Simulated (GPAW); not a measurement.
# Hf2COS MXene monolayer in an electric field, part 3 of 3

How does Hf2COS MXene monolayer screen a perpendicular field?

GPAW 26.7.0; GPAW, PAW setups; layer in a repeated cell with vacuum, relaxation of atoms and in-plane cell (the session's first sound run).

So far. Step 5 (Field on): The dipole is now 0.0383 e Å, against 0.073 in the run without a field. Step 8 (In a field): The dipole is now 0.109 e Å, against 0.073 in the run without a field.

### 9. Field on (continued)

Level of this step: GPAW, PAW setups; slab in vacuum (GPAW).

The electrostatic potential energy of an electron (without an applied field's), less the Fermi level, planar mean oscillates, so the rows of the table below give means over windows of 1 Å about each position, cut where the curve ends. Its maxima inside the range that stand out by 2 % of the span (Å: eV): 1.9: 6.73, 7.7: -4.71, 9.5: -5.79, 10.4: -5.43. Its minima: 7.0: -15.6, 8.6: -20.2, 9.9: -9.64, 11.3: -21.6.

Table of electrostatic potential energy of an electron (without an applied field's), less the Fermi level, planar mean by z; means over each step:

```
z (Å)  electrostatic potential energy of an electron (without an applied field's), less the Fermi level, planar mean (eV)
    0                                                                                                                6.22
    1                                                                                                                6.73
    2                                                                                                                6.73
    3                                                                                                                6.73
    4                                                                                                                6.73
    5                                                                                                                6.61
    6                                                                                                                3.89
    7                                                                                                               -10.4
    8                                                                                                               -10.0
    9                                                                                                               -13.3
   10                                                                                                               -7.34
   11                                                                                                               -15.3
   12                                                                                                               -13.5
   13                                                                                                                1.48
   14                                                                                                                3.95
   15                                                                                                                4.03
   16                                                                                                                4.03
   17                                                                                                                4.03
   18                                                                                                                4.04
   19                                                                                                                4.27
```

The dipole is now 0.144 e Å, against 0.073 in the run without a field.

### 10. Field on

run.py

```python
import json
import numpy as np
from ase import Atoms
from gpaw import GPAW, PW
from gpaw.external import ConstantElectricField

slab = Atoms(
    ['S', 'Hf', 'C', 'Hf', 'O'],
    positions=[
        [-0.00000, 1.93033, 7.00000],
        [1.67171, 0.96516, 8.59983],
        [-0.00000, -0.00000, 9.92444],
        [-0.00000, 1.93033, 11.30779],
        [1.67171, 0.96516, 12.21068]],
    cell=[[3.34342, 0.0, 0.0], [-1.67171, 2.89549, 0.0], [0.0, 0.0, 19.2107]],
    pbc=[True, True, False])

slab.calc = GPAW(mode=PW(500), xc='PBE', kpts={'size': (12, 12, 1), 'gamma': True},
                 occupations={'name': 'fermi-dirac', 'width': 0.05}, nbands='160%',
                 convergence={'density': 1e-05}, maxiter=200,
                 poissonsolver={'dipolelayer': 'xy'},
                 external=ConstantElectricField(0.3, [0, 0, 1]),
                 symmetry={'tolerance': 1e-3}, txt='slab.txt')
result = {}
energy = slab.get_potential_energy()
fermi = slab.calc.get_fermi_level()
v = slab.calc.get_electrostatic_potential().mean((0, 1)) - fermi
n = slab.calc.get_pseudo_density().mean((0, 1))
L = slab.cell[2, 2]
z = np.arange(len(v)) * L / len(v)
low, high = slab.positions[:, 2].min(), slab.positions[:, 2].max()
below, above = np.interp([low - 4.8, high + 4.8], z, v)
slopes = [np.interp(x, z, np.gradient(v, z)) for x in (low - 4.8, high + 4.8)]
eps = np.array([[slab.calc.get_eigenvalues(k, s) for k in range(len(slab.calc.get_ibz_k_points()))]
                for s in range(slab.calc.get_number_of_spins())]) - fermi
top, bottom = eps[eps < 0].max(), eps[eps > 0].min()
dipole = slab.get_dipole_moment()[2]
print(f'energy {energy:.4f} eV, Fermi level {fermi:.4f} eV, dipole {dipole:.5f} e A')
print(f'potential 4.8 A off the faces, from the Fermi level: lower {below:.4f} eV, upper {above:.4f} eV')
print(f'slope of the potential there: lower {slopes[0]:.5f}, upper {slopes[1]:.5f} eV/A')
print(f'nearest levels on the mesh: {top:.4f} and {bottom:.4f} eV')
print('magnetic moment', round(slab.get_magnetic_moment(), 3))
result.update(energy=energy, fermi=fermi, dipole=dipole, below=below, above=above, slopes=slopes, edges=[top, bottom],
              z=z.tolist(), v=v.tolist(), n=n.tolist(), positions=slab.positions.tolist(),
              forces=slab.get_forces(apply_constraint=False).tolist(), moments=slab.get_magnetic_moments().tolist())
json.dump(result, open('result.json', 'w'))
```

Launch:

```sh
> OMP_NUM_THREADS=1 OPENBLAS_NUM_THREADS=1 python run.py
```

The program printed:

```text
energy -41.7481 eV, Fermi level 0.2305 eV, dipole 0.17956 e A
potential 4.8 A off the faces, from the Fermi level: lower 7.0844 eV, upper 3.7274 eV
slope of the potential there: lower 0.00005, upper 0.00030 eV/A
nearest levels on the mesh: -0.1301 and 0.0201 eV
magnetic moment 0.0
```

Run time: 6.2 min. Hardware: 1 thread of AMD EPYC 7R13 (Zen 3), shared host; peak memory 0.54 GiB.

The dipole is now 0.180 e Å, against 0.073 in the run without a field.

### 11. The series

The members are put on one axis.

This step: induced dipole against applied field (GPAW 26.7.0).

The dipole along the normal by field:

```
field (V/Å)  dipole along the normal (e·Å)
     -0.200                        0.00290
     -0.100                         0.0383
     -0.050                         0.0559
      0.000                         0.0735
      0.050                         0.0913
      0.100                          0.109
      0.200                          0.144
      0.300                          0.180
```

### 12. A changed run

One more run, with changed settings.

This step: GPAW, PAW setups; slab in vacuum (GPAW 26.7.0).

run.py, as its differences from that of step 10:

```diff
@@ -4,3 +4,2 @@
 from gpaw import GPAW, PW
-from gpaw.external import ConstantElectricField
 
@@ -17,7 +16,6 @@
 
-slab.calc = GPAW(mode=PW(500), xc='PBE', kpts={'size': (12, 12, 1), 'gamma': True},
+slab.calc = GPAW(mode=PW(500), xc='pbe96', kpts={'size': (12, 12, 1), 'gamma': True},
                  occupations={'name': 'fermi-dirac', 'width': 0.05}, nbands='160%',
-                 convergence={'density': 1e-05}, maxiter=200,
+                 convergence={'density': 1e-05}, maxiter=50,
                  poissonsolver={'dipolelayer': 'xy'},
-                 external=ConstantElectricField(0.3, [0, 0, 1]),
                  symmetry={'tolerance': 1e-3}, txt='slab.txt')
```

The program printed:

```text
NameError: Unknown functional: pbe96.
```

The job ended after 1.6 s (1 thread; peak memory 0.1 GiB).

The program refused the input before any cycle.

The program's message: “NameError: Unknown functional: pbe96.”

The change that led to it: xc = "pbe96".

### 13. Outcome

```yaml
work_function_upper_and_lower_face: 4.653 and 6.029 eV
dipole_along_the_normal: 0.0735 e Å
induced_dipole_per_field: 0.353 e Å per V/Å
out_of_plane_polarisability_per_area_alpha_eps_0_a: 6.60 Å
```

What this shows: The field induces 0.353 e Å per V/Å, a polarisable thickness α/(ε0 A) of 6.60 Å beside 5.21 Å between the outermost nuclei. A perfect conductor would give the distance between its two image planes; a dielectric of thickness t gives t(1 - 1/ε). The two faces differ by 1.4 eV, the step that the slab's dipole makes (e p/(ε0 A) gives 1.4 eV), so the dipole layer is needed. The induced dipole is linear in the field over this range. The relaxation of atoms and cell ran in a fully periodic cell without the dipole layer, so the atoms of this polar layer felt a small spurious field. The layer's cell and atoms come from the relaxation; spin-orbit coupling and temperature are left out.

[Logs are printed without paths, hosts, clocks, repeated set-up lines and the standing remarks that a program may print on its own settings, such as how far it seeks lower states.]

[Hosts, paths, dates, database ids (printed as entryN), source tags and the programs' standing remarks are cut or masked in the printed files.]
